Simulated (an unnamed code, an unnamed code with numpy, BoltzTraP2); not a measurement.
## LuAs (invented, zincblende type): Seebeck coefficient, 600 K against p-type doping, fitted and tested on a withheld row

System: LuAs (invented, zincblende type), 1 Lu and 1 As in the cell, space group F-43m. Cell as run: a = 4.380, b = 4.380, c = 4.380 Å, angles 60.0, 60.0, 60.0°, 2 atoms. From the study “Carriers in LuAs (invented, zincblende type)”.

Method: DFT LDA, scalar-relativistic, plane waves, PAW (unnamed code). Settings shared by all rows: cutoff 420 eV. Semilocal functionals usually give gaps that are too small, and light masses that are too light along with them. Spin–orbit coupling is left out, which can shift and split bands of the heavier elements. The structure was built on a prototype and is not known to exist; its stability against other structures was not tested.

Boltzmann transport in rigid bands with a constant relaxation time, without phonon drag. Mean of the diagonal.

The table, with one value held back:

```csv
p-type doping (cm⁻³),"Seebeck coefficient, 600 K (μV/K)"
1.000e17,1025.7
1.000e18,827.5
3.000e18,732.8
1.000e19,629.1
3.000e19,534.6
1.000e20,?
3.000e20,338.3
1.000e21,239.3
```

What Seebeck coefficient, 600 K should the row at p-type doping = 1.000e20 cm⁻³ hold? Fit a suitable law to the other rows.

**Law.** For a non-degenerate semiconductor the Seebeck coefficient moves by (k/e) ln 10 = 198 μV/K for each decade of carriers, a straight line in log10 n. Only rows with |S| over 200 μV/K (a picked bound, near the onset of degeneracy) and past any maximum of |S| are used. In symbols, S = c0 + c1 log10 n, with Seebeck coefficient, 600 K in μV/K.

**Fit.** Least squares on 7 rows: the means are 19.0616 for log10 n and 618.186 for the value; the sums about the means are Sxx = 11.656 and Sxy = -2295.32. So c1 = Sxy/Sxx = -196.921 and c0 = 618.186 − c1 × 19.0616 = 4371.81.

```csv
p-type doping (cm⁻³),log10 n,computed,fit,computed − fit
1.000e17,17,1025.7,1024.15,1.55
1.000e18,18,827.5,827.23,0.27
3.000e18,18.477,732.8,733.30,-0.50
1.000e19,19,629.1,630.31,-1.21
3.000e19,19.477,534.6,536.38,-1.78
3.000e20,20.477,338.3,339.46,-1.16
1.000e21,21,239.3,236.47,2.83
```

The slope is -197 μV/K a decade, 99 % of the non-degenerate 198.

**Prediction.** At p-type doping = 1.000e20 cm⁻³, log10 n = 20, so the law predicts 433.39 μV/K. The computed value is 431.4 μV/K, 1.99 below the prediction (0.5 % of it). The row lies between fitted rows, so this is an interpolation. The miss is 1.3 times the rms residual of the fit, 1.54.

Measured cost of this study's runs, whether or not they are used above (unnamed code, LDA, LuAs, 2 atoms, cutoff 420 eV), all on 2 threads of Arm Neoverse V2, shared host:

| run | k-mesh | dense mesh | runs | wall time |
| --- | --- | --- | --- | --- |
| SCF | 4×4×4 | – | 1 | 1.4 s |
| cell relaxation | 6×6×6 | – | 1 | 17 s |
| cell relaxation | 8×8×8 | – | 2 | 6.1 to 10 s each |
| SCF, dense-mesh levels and bands, from a saved state | 8×8×8 | 18×18×18 | 1 | 16 s |
| SCF and states at listed k-points, from a saved state | 8×8×8 | – | 1 | 9.5 s |

[Launcher and loader lines and one remark on files are left out of these logs.]

[Logs are printed without paths, hosts, clocks, repeated set-up lines and the standing remarks that a program may print on its own settings, such as how far it seeks lower states.]

[Hosts, paths, dates, database ids (printed as entryN), source tags and the programs' standing remarks are cut or masked in the printed files.]
